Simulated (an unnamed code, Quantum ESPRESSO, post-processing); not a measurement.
# Thickness dependence of 2H-CrTe2, part 6 of 9

Wanted: polarisability and band edges of 2H-CrTe2, layer by layer.

Quantum ESPRESSO 7.5; plane-wave DFT, PBE, GBRV ultrasoft pseudopotentials; geometry by the unnamed code with PAW datasets.

So far. Step 7 (Bands along a path, 1 layer: no field): Along this path the valence top lies at K and the conduction bottom at K. Step 13 (Electrostatic potential, 2 layers): The slope in the vacuum is 0.100 eV/Å for an applied 0.10 V/Å, as it should be.

## 14. Bands along a path, 2 layers: no field

Contents of n2.f0.bands.in:

```
&control
  prefix = 'n2.f0.bands'
  outdir = './out'
  pseudo_dir = './pseudo'
  calculation = 'bands'
  tefield = .true.
  dipfield = .true.
/
&system
  ibrav = 0
  nat = 6
  ntyp = 2
  ecutwfc = 40
  ecutrho = 200
  occupations = 'smearing'
  smearing = 'fd'
  degauss = 0.004
  edir = 3
  emaxpos = 0.97
  eopreg = 0.04
  eamp = 0.0
  nbnd = 30
/
&electrons
  conv_thr = 1e-07
  mixing_beta = 0.4
  electron_maxstep = 120
  mixing_mode = 'local-TF'
/
ATOMIC_SPECIES
  Te  127.6000  te_pbe_v1.uspp.F.UPF
  Cr  51.9961  cr_pbe_v1.5.uspp.F.UPF
CELL_PARAMETERS angstrom
  3.49114354740235 0.00000000000000 0.00000000000000
  -1.74557177370117 3.02341900030856 -0.00000000000000
  0.00000000000000 0.00000000000000 26.61075399620000
ATOMIC_POSITIONS crystal
  Te  0.333333333333 0.666666666667 0.310707370263
  Cr  -0.000000000000 -0.000000000000 0.375017988046
  Te  0.333333333333 0.666666666667 0.439304119422
  Te  -0.000000000000 -0.000000000000 0.560695878710
  Cr  0.333333333333 0.666666666667 0.624981997737
  Te  -0.000000000000 -0.000000000000 0.689292645821
K_POINTS crystal_b
4
  0.0000000000 0.0000000000 0.0000000000 12
  0.5000000000 0.0000000000 0.0000000000 12
  0.3333333333 0.3333333333 0.0000000000 12
  0.0000000000 0.0000000000 0.0000000000 1
```

Launch:

```bash
$ cp -r out/n2.f0.save out/n2.f0.bands.save
$ cp out/n2.f0.xml out/n2.f0.bands.xml
$ OMP_NUM_THREADS=1 mpirun -n 4 pw.x -nk 4 -in n2.f0.bands.in > n2.f0.bands.out
```

Log:

```text
[banner, memory and clock lines left out]
Program PWSCF v.7.5 starts

          URL

     Presently no symmetry can be used with electric field

     Atomic positions and unit cell read from directory:
     ./out/n2.f0.bands.save/

     G-vector sticks info

     bravais-lattice index     =            0
     lattice parameter (alat)  =       6.5973  a.u.
     unit-cell volume          =    1895.4827 (a.u.)^3
     number of atoms/cell      =            6
     number of atomic types    =            2
     number of electrons       =        52.00
     number of Kohn-Sham states=           30
     kinetic-energy cutoff     =      40.0000  Ry
     charge density cutoff     =     200.0000  Ry
     Exchange-correlation=  SLA  PW   PBX  PBC
                           (   1   4   3   4   0   0   0)

     celldm(1)=   6.597305  celldm(2)=   0.000000  celldm(3)=   0.000000
     celldm(4)=   0.000000  celldm(5)=   0.000000  celldm(6)=   0.000000

     crystal axes: (cart. coord. in units of alat)
               a(1) = (   1.000000   0.000000   0.000000 )
               a(2) = (  -0.500000   0.866025  -0.000000 )
               a(3) = (   0.000000   0.000000   7.622360 )

     reciprocal axes: (cart. coord. in units 2 pi/alat)
               b(1) = (  1.000000  0.577350 -0.000000 )
               b(2) = (  0.000000  1.154701  0.000000 )
               b(3) = ( -0.000000  0.000000  0.131193 )

     PseudoPot. # 1 for Te read from file:
     ./pseudo/te_pbe_v1.uspp.F.UPF
     Pseudo is Ultrasoft + core correction, Zval =  6.0
     Generated by new atomic code, or converted to UPF format
     Using radial grid of  891 points,  5 beta functions with:
                l(1) =   0
                l(2) =   0
                l(3) =   1
                l(4) =   1
                l(5) =   2
     Q(r) pseudized with  6 coefficients,  rinner =    1.800   1.800   1.800
                                                       1.800   1.800

     PseudoPot. # 2 for Cr read from file:
     ./pseudo/cr_pbe_v1.5.uspp.F.UPF
     Pseudo is Ultrasoft + core correction, Zval = 14.0
     Generated by new atomic code, or converted to UPF format
     Using radial grid of  857 points,  6 beta functions with:
                l(1) =   0
                l(2) =   0
                l(3) =   1
                l(4) =   1
                l(5) =   2
                l(6) =   2
     Q(r) pseudized with  8 coefficients,  rinner =    0.950   0.950   0.950
                                                       0.950   0.950

     atomic species   valence    mass     pseudopotential
     Te                6.00   127.60000     Te( 1.00)
     Cr               14.00    51.99610     Cr( 1.00)

     No symmetry found

   Cartesian axes

     site n.     atom                  positions (alat units)
         1        Te     tau(   1) = (  -0.0000000   0.5773503   2.3683235  )
         2        Cr     tau(   2) = (   0.0000000   0.0000000   2.8585222  )
         3        Te     tau(   3) = (  -0.0000000   0.5773503   3.3485343  )
         4        Te     tau(   4) = (   0.0000000   0.0000000   4.2738260  )
         5        Cr     tau(   5) = (  -0.0000000   0.5773503   4.7638380  )
         6        Te     tau(   6) = (   0.0000000   0.0000000   5.2540369  )

     number of k points=    37  Fermi-Dirac smearing, width (Ry)=  0.0040
                       cart. coord. in units 2pi/alat
        k(    1) = (   0.0000000   0.0000000   0.0000000), wk =   0.0540541
        k(    2) = (   0.0416667   0.0240563   0.0000000), wk =   0.0540541
        k(    3) = (   0.0833333   0.0481125   0.0000000), wk =   0.0540541
        k(    4) = (   0.1250000   0.0721688   0.0000000), wk =   0.0540541
        k(    5) = (   0.1666667   0.0962250   0.0000000), wk =   0.0540541
        k(    6) = (   0.2083333   0.1202813   0.0000000), wk =   0.0540541
        k(    7) = (   0.2500000   0.1443376   0.0000000), wk =   0.0540541
        k(    8) = (   0.2916667   0.1683938   0.0000000), wk =   0.0540541
        k(    9) = (   0.3333333   0.1924501   0.0000000), wk =   0.0540541
        k(   10) = (   0.3750000   0.2165064   0.0000000), wk =   0.0540541
        k(   11) = (   0.4166667   0.2405626   0.0000000), wk =   0.0540541
        k(   12) = (   0.4583333   0.2646189   0.0000000), wk =   0.0540541
        k(   13) = (   0.5000000   0.2886751   0.0000000), wk =   0.0540541
        k(   14) = (   0.4861111   0.3127314   0.0000000), wk =   0.0540541
        k(   15) = (   0.4722222   0.3367877   0.0000000), wk =   0.0540541
        k(   16) = (   0.4583333   0.3608439   0.0000000), wk =   0.0540541
        k(   17) = (   0.4444444   0.3849002   0.0000000), wk =   0.0540541
        k(   18) = (   0.4305556   0.4089564   0.0000000), wk =   0.0540541
        k(   19) = (   0.4166667   0.4330127   0.0000000), wk =   0.0540541
        k(   20) = (   0.4027778   0.4570690   0.0000000), wk =   0.0540541
        k(   21) = (   0.3888889   0.4811252   0.0000000), wk =   0.0540541
        k(   22) = (   0.3750000   0.5051815   0.0000000), wk =   0.0540541
        k(   23) = (   0.3611111   0.5292377   0.0000000), wk =   0.0540541
        k(   24) = (   0.3472222   0.5532940   0.0000000), wk =   0.0540541
        k(   25) = (   0.3333333   0.5773503   0.0000000), wk =   0.0540541
        k(   26) = (   0.3055556   0.5292377   0.0000000), wk =   0.0540541
        k(   27) = (   0.2777778   0.4811252   0.0000000), wk =   0.0540541
        k(   28) = (   0.2500000   0.4330127   0.0000000), wk =   0.0540541
        k(   29) = (   0.2222222   0.3849002   0.0000000), wk =   0.0540541
        k(   30) = (   0.1944444   0.3367877   0.0000000), wk =   0.0540541
        k(   31) = (   0.1666667   0.2886751   0.0000000), wk =   0.0540541
        k(   32) = (   0.1388889   0.2405626   0.0000000), wk =   0.0540541
        k(   33) = (   0.1111111   0.1924501   0.0000000), wk =   0.0540541
        k(   34) = (   0.0833333   0.1443376   0.0000000), wk =   0.0540541
        k(   35) = (   0.0555556   0.0962250   0.0000000), wk =   0.0540541
        k(   36) = (   0.0277778   0.0481125   0.0000000), wk =   0.0540541
        k(   37) = (   0.0000000   0.0000000   0.0000000), wk =   0.0540541

     Dense  grid:    90485 G-vectors     FFT dimensions: (  30,  30, 240)

     Smooth grid:    64709 G-vectors     FFT dimensions: (  27,  27, 216)

     Check: negative core charge=   -0.000001

     The potential is recalculated from file :
     ./out/n2.f0.bands.save/charge-density

     negative rho (up, down):  5.523E-03 0.000E+00

     Adding external electric field

     Computed dipole along edir(3) :
        Dipole               -0.0000 Ry au,         -0.0001 Debye
[...]
1.7339   1.8696   2.9648   3.0038   3.0929   3.1687

          k = 0.4722 0.3368 0.0000 (  8062 PWs)   bands (ev):

   -69.1776 -69.1774 -40.5575 -40.5574 -40.5470 -40.5469 -40.5366 -40.5364
    -8.6985  -8.6023  -7.9892  -7.8831  -3.4921  -3.3418  -2.5113  -2.4882
    -1.1526  -0.7214   0.3127   0.3795   0.8783   0.9263   1.1430   1.2846
     1.8220   1.9462   2.9730   2.9909   3.0968   3.1855

          k = 0.4583 0.3608 0.0000 (  8074 PWs)   bands (ev):

   -69.1776 -69.1774 -40.5572 -40.5571 -40.5470 -40.5468 -40.5372 -40.5371
    -8.6756  -8.5820  -7.9684  -7.8650  -3.4450  -3.2965  -2.4806  -2.4536
    -1.1377  -0.7168   0.2089   0.2744   0.7951   0.9271   0.9362   1.0189
     1.8859   2.0039   2.9749   2.9800   3.1114   3.2106

          k = 0.4444 0.3849 0.0000 (  8086 PWs)   bands (ev):

   -69.1776 -69.1774 -40.5567 -40.5566 -40.5469 -40.5467 -40.5381 -40.5379
    -8.6446  -8.5547  -7.9402  -7.8406  -3.3794  -3.2333  -2.4384  -2.4057
    -1.1193  -0.7128   0.0636   0.1371   0.4960   0.6788   0.9162   0.9619
     1.9342   2.0474   2.9571   2.9767   3.1456   3.2437

          k = 0.4306 0.4090 0.0000 (  8080 PWs)   bands (ev):

   -69.1775 -69.1774 -40.5562 -40.5560 -40.5468 -40.5467 -40.5392 -40.5390
    -8.6067  -8.5216  -7.9057  -7.8114  -3.2954  -3.1528  -2.3855  -2.3450
    -1.1008  -0.7133  -0.1306  -0.0294   0.1752   0.3462   0.9200   0.9675
     1.9745   2.0830   2.9366   2.9610   3.1996   3.2851

          k = 0.4167 0.4330 0.0000 (  8074 PWs)   bands (ev):

   -69.1775 -69.1773 -40.5555 -40.5554 -40.5467 -40.5466 -40.5404 -40.5402
    -8.5632  -8.4844  -7.8662  -7.7788  -3.1934  -3.0554  -2.3232  -2.2724
    -1.0888  -0.7262  -0.3941  -0.2288  -0.0974   0.0240   0.9264   0.9704
     2.0119   2.1152   2.9123   2.9356   3.2665   3.3341

          k = 0.4028 0.4571 0.0000 (  8078 PWs)   bands (ev):

   -69.1775 -69.1773 -40.5547 -40.5546 -40.5466 -40.5465 -40.5417 -40.5416
    -8.5161  -8.4453  -7.8237  -7.7448  -3.0739  -2.9420  -2.2534  -2.1893
    -1.0970  -0.7769  -0.7058  -0.4766  -0.2943  -0.2380   0.9327   0.9695
     2.0490   2.1468   2.8840   2.9036   3.3343   3.3889

          k = 0.3889 0.4811 0.0000 (  8080 PWs)   bands (ev):

   -69.1774 -69.1773 -40.5539 -40.5537 -40.5465 -40.5464 -40.5431 -40.5430
    -8.4679  -8.4068  -7.7801  -7.7120  -2.9377  -2.8140  -2.1798  -2.0980
    -1.1558  -1.0581  -0.8491  -0.7461  -0.4176  -0.4167   0.9379   0.9655
     2.0866   2.1792   2.8524   2.8674   3.3596   3.4466

          k = 0.3750 0.5052 0.0000 (  8090 PWs)   bands (ev):

   -69.1774 -69.1773 -40.5530 -40.5528 -40.5465 -40.5463 -40.5445 -40.5444
    -8.4215  -8.3722  -7.7382  -7.6831  -2.7860  -2.6742  -2.1086  -2.0031
    -1.3748  -1.3070  -0.9846  -0.9646  -0.5210  -0.4782   0.9416   0.9596
     2.1234   2.2118   2.8195   2.8300   3.3094   3.5037

          k = 0.3611 0.5292 0.0000 (  8086 PWs)   bands (ev):

   -69.1774 -69.1772 -40.5521 -40.5520 -40.5464 -40.5463 -40.5458 -40.5457
    -8.3805  -8.3452  -7.7010  -7.6615  -2.6213  -2.5290  -2.0552  -1.9150
    -1.6542  -1.5207  -1.1219  -1.1211  -0.5616  -0.5075   0.9437   0.9532
     2.1565   2.2421   2.7888   2.7955   3.2611   3.5558

          k = 0.3472 0.5533 0.0000 (  8094 PWs)   bands (ev):

   -69.1774 -69.1772 -40.5514 -40.5512 -40.5468 -40.5467 -40.5464 -40.5462
    -8.3487  -8.3299  -7.6717  -7.6505  -2.4518  -2.3973  -2.0696  -1.8679
    -1.8414  -1.6933  -1.2297  -1.2237  -0.5630  -0.5270   0.9447   0.9479
     2.1806   2.2653   2.7660   2.7695   3.2331   3.5981

          k = 0.3333 0.5774 0.0000 (  8088 PWs)   bands (ev):

   -69.1774 -69.1772 -40.5511 -40.5509 -40.5472 -40.5471 -40.5463 -40.5462
    -8.3306  -8.3305  -7.6537  -7.6536  -2.3380  -2.3379  -2.1506  -1.8885
    -1.8824  -1.7330  -1.2655  -1.2654  -0.5465  -0.5464   0.9452   0.9453
     2.1897   2.2745   2.7582   2.7583   3.2246   3.6214

          k = 0.3056 0.5292 0.0000 (  8095 PWs)   bands (ev):

   -69.1774 -69.1772 -40.5519 -40.5517 -40.5464 -40.5463 -40.5460 -40.5458
    -8.3945  -8.3512  -7.7134  -7.6642  -2.5406  -2.4916  -2.0255  -1.8719
    -1.6949  -1.5512  -1.1889  -1.1165  -0.5939  -0.5005   0.9498   0.9546
     2.1536   2.2354   2.7915   2.8040   3.2481   3.5303

          k = 0.2778 0.4811 0.0000 (  8087 PWs)   bands (ev):

   -69.1775 -69.1773 -40.5527 -40.5525 -40.5466 -40.5465 -40.5437 -40.5435
    -8.5551  -8.4659  -7.8539  -7.7507  -2.6310  -2.5855  -1.9610  -1.8637
    -1.2820  -1.1362  -1.0438  -0.8723  -0.6090  -0.4469   0.9675   0.9935
     2.0749   2.1450   2.8746   2.9062   3.2390   3.4148

          k = 0.2500 0.4330 0.0000 (  8115 PWs)   bands (ev):

   -69.1776 -69.1775 -40.5526 -40.5524 -40.5470 -40.5469 -40.5413 -40.5411
    -8.8051  -8.6747  -8.0690  -7.9142  -2.5332  -2.4902  -1.7814  -1.7135
    -1.2076  -0.8604  -0.6646  -0.5545  -0.4870  -0.3089   1.0072   1.0717
     2.0006   2.0512   2.9639   3.0148   3.0869   3.3427

          k = 0.2222 0.3849 0.0000 (  8117 PWs)   bands (ev):

   -69.1778 -69.1777 -40.5513 -40.5511 -40.5476 -40.5475 -40.5389 -40.5388
    -9.1159  -8.9534  -8.3366  -8.1378  -2.3030  -2.2168  -1.5660  -1.4292
    -1.2586  -0.8991  -0.3251  -0.1155  -0.1018  -0.0404   1.0713   1.1922
     1.9460   1.9761   2.9428   3.0726   3.0911   3.2615

          k = 0.1944 0.3368 0.0000 (  8103 PWs)   bands (ev):

   -69.1781 -69.1779 -40.5489 -40.5488 -40.5483 -40.5482 -40.5367 -40.5366
    -9.4528  -9.2675  -8.6288  -8.3953  -2.1526  -1.8123  -1.4887  -1.2353
    -0.9290  -0.8350  -0.1317   0.1834   0.3818   0.4069   1.1533   1.3449
     1.8976   1.9151   2.9298   3.1569   3.1730   3.2982

          k = 0.1667 0.2887 0.0000 (  8081 PWs)   bands (ev):

   -69.1784 -69.1782 -40.5492 -40.5490 -40.5457 -40.5456 -40.5347 -40.5346
    -9.7861  -9.5854  -8.9198  -8.6600  -2.3153  -1.5240  -1.1893  -1.1168
    -0.4957  -0.3804   0.0731   0.4339   0.7924   0.8010   1.2408   1.5054
     1.8505   1.8700   3.0486   3.2973   3.3353   3.4340

          k = 0.1389 0.2406 0.0000 (  8083 PWs)   bands (ev):

   -69.1787 -69.1786 -40.5500 -40.5499 -40.5420 -40.5418 -40.5330 -40.5329
   -10.0936  -9.8829  -9.1898  -8.9106  -2.5776  -1.7149  -0.6796  -0.6043
    -0.2117   0.1362   0.4086   0.6832   1.0403   1.0508   1.3240   1.6360
     1.8347   1.8984   3.2763   3.4638   3.5537   3.6452

          k = 0.1111 0.1925 0.0000 (  8121 PWs)   bands (ev):

   -69.1790 -69.1789 -40.5509 -40.5507 -40.5381 -40.5379 -40.5316 -40.5315
   -10.3602 -10.1431  -9.4250  -9.1314  -2.8308  -1.9408  -0.1364  -0.1319
    -0.0665   0.5699   0.8379   0.9617   1.1149   1.1274   1.3998   1.6982
     1.8645   2.0586   3.6037   3.7108   3.7576   4.0360

          k = 0.0833 0.1443 0.0000 (  8143 PWs)   bands (ev):

   -69.1793 -69.1792 -40.5516 -40.5515 -40.5345 -40.5343 -40.5305 -40.5303
   -10.5759 -10.3547  -9.6157  -9.3120  -3.0441  -2.1370  -0.0961   0.3399
     0.3755   0.8619   1.0840   1.1012   1.2040   1.2501   1.4695   1.7057
     1.8982   2.2621   4.0447   4.0946   4.1254   4.1973

          k = 0.0556 0.0962 0.0000 (  8167 PWs)   bands (ev):

   -69.1795 -69.1794 -40.5522 -40.5520 -40.5316 -40.5314 -40.5297 -40.5295
   -10.7340 -10.5104  -9.7557  -9.4452  -3.2035  -2.2860  -0.1009   0.6987
     0.7200   1.0414   1.0524   1.0697   1.4273   1.4540   1.5312   1.6712
     1.9109   2.4073   4.5201   4.5669   4.5928   4.6164

          k = 0.0278 0.0481 0.0000 (  8193 PWs)   bands (ev):

   -69.1797 -69.1795 -40.5526 -40.5524 -40.5297 -40.5296 -40.5292 -40.5291
   -10.8304 -10.6055  -9.8411  -9.5267  -3.3017  -2.3785  -0.1115   0.9180
     0.9310   1.0052   1.0156   1.2205   1.5409   1.5614   1.5768   1.6121
     1.9094   2.4731   4.9006   5.0036   5.0543   5.0608

          k = 0.0000 0.0000 0.0000 (  8177 PWs)   bands (ev):

   -69.1797 -69.1796 -40.5527 -40.5525 -40.5291 -40.5291 -40.5289 -40.5289
   -10.8627 -10.6375  -9.8698  -9.5542  -3.3348  -2.4099  -0.1163   0.9918
     0.9918   1.0018   1.0018   1.2870   1.5746   1.5746   1.5938   1.5938
     1.9068   2.4895   5.0850   5.0850   5.2632   5.2652

     XML data file, pseudopotentials, collected wavefunctions

[key lines of the parts left out:]
Dipole field         -0.0000 Ry au,
```

Numbers from this step:

| Quantity | Value |
| --- | --- |
| dipole along the normal | -2.08e-5 e·Å |
| valence top, on the run's zero | 2.489 eV |
| conduction bottom, on the run's zero | 2.758 eV |
| gap by band count | 0.2687 eV |

Band numbers count within the set of bands kept for display. The electronic bands at the labelled points (eV, zero at the highest filled level of the SCF mesh; v1 is the highest filled band, c1 the lowest empty one):

| point | v4 | v3 | v2 | v1 | c1 | c2 | c3 | c4 |
| --- | --- | --- | --- | --- | --- | --- | --- | --- |
| Γ | -0.90 | -0.90 | -0.58 | 0.00 | 2.60 | 2.60 | 2.77 | 2.77 |
| halfway | -1.14 | -1.09 | -0.76 | -0.70 | 0.75 | 0.91 | 1.24 | 1.32 |
| M | -0.97 | -0.87 | -0.84 | -0.68 | 0.47 | 0.52 | 0.60 | 0.67 |
| halfway | -1.56 | -1.52 | -0.48 | -0.37 | 0.42 | 0.45 | 0.78 | 0.84 |
| K | -1.54 | -1.54 | -0.30 | -0.22 | 0.27 | 0.27 | 0.73 | 1.13 |
| halfway | -1.25 | -0.98 | -0.64 | -0.62 | 0.56 | 0.81 | 0.85 | 0.94 |
| Γ | -0.90 | -0.90 | -0.58 | 0.00 | 2.60 | 2.60 | 2.77 | 2.78 |

Along this path the valence top lies at Γ and the conduction bottom at K.

## 15. Polarisability from the dipole between 0 and 0.1 V/A, 2 layers

Numbers from this step:

* polarisability a cell: 10.51 Å³
* sheet polarisability 4πα/A: 12.52 Å

Change of the potential energy, second field less first against z:

| z (Å) | change of the potential energy, second field less first (eV) |
| --- | --- |
| 0.0 | -0.351 |
| 0.5 | -0.654 |
| 1.0 | -0.604 |
| 1.5 | -0.554 |
| 2.0 | -0.504 |
| 2.5 | -0.454 |
| 3.0 | -0.404 |
| 3.5 | -0.354 |
| 4.0 | -0.304 |
| 4.5 | -0.254 |
| 5.0 | -0.205 |
| 5.5 | -0.157 |
| 6.0 | -0.111 |
| 6.5 | -0.0715 |
| 7.0 | -0.0432 |
| 7.5 | -0.0293 |
| 8.0 | -0.0232 |
| 8.5 | -0.0200 |
| 9.0 | -0.0196 |
| 9.5 | -0.0191 |
| 10.0 | -0.0166 |
| 10.5 | -0.0153 |
| 11.0 | -0.0150 |
| 11.5 | -0.0148 |
| 12.0 | -0.0132 |
| 12.5 | -0.0101 |
| 13.0 | -0.00454 |
| 13.5 | 0.00295 |
| 14.0 | 0.00908 |
| 14.5 | 0.0127 |
| 15.0 | 0.0148 |
| 15.5 | 0.0154 |
| 16.0 | 0.0157 |
| 16.5 | 0.0172 |
| 17.0 | 0.0195 |
| 17.5 | 0.0203 |
| 18.0 | 0.0202 |
| 18.5 | 0.0226 |
| 19.0 | 0.0280 |
| 19.5 | 0.0396 |
| 20.0 | 0.0652 |
| 20.5 | 0.103 |
| 21.0 | 0.148 |
| 21.5 | 0.196 |
| 22.0 | 0.245 |
| 22.5 | 0.295 |
| 23.0 | 0.345 |
| 23.5 | 0.395 |
| 24.0 | 0.445 |
| 24.5 | 0.495 |
| 25.0 | 0.545 |
| 25.5 | 0.595 |
| 26.0 | 0.397 |

(Part 6 of 9 ends here.)

[Logs are printed without paths, hosts, clocks, repeated set-up lines and the standing remarks that a program may print on its own settings, such as how far it seeks lower states.]

[Hosts, paths, dates, database ids (printed as entryN), source tags and the programs' standing remarks are cut or masked in the printed files.]

[Maps of the electrostatic potential energy from the unnamed code leave out the sawtooth potential of an applied field or a dipole correction, so their vacuum need not be flat; planar profiles and work functions include it.]
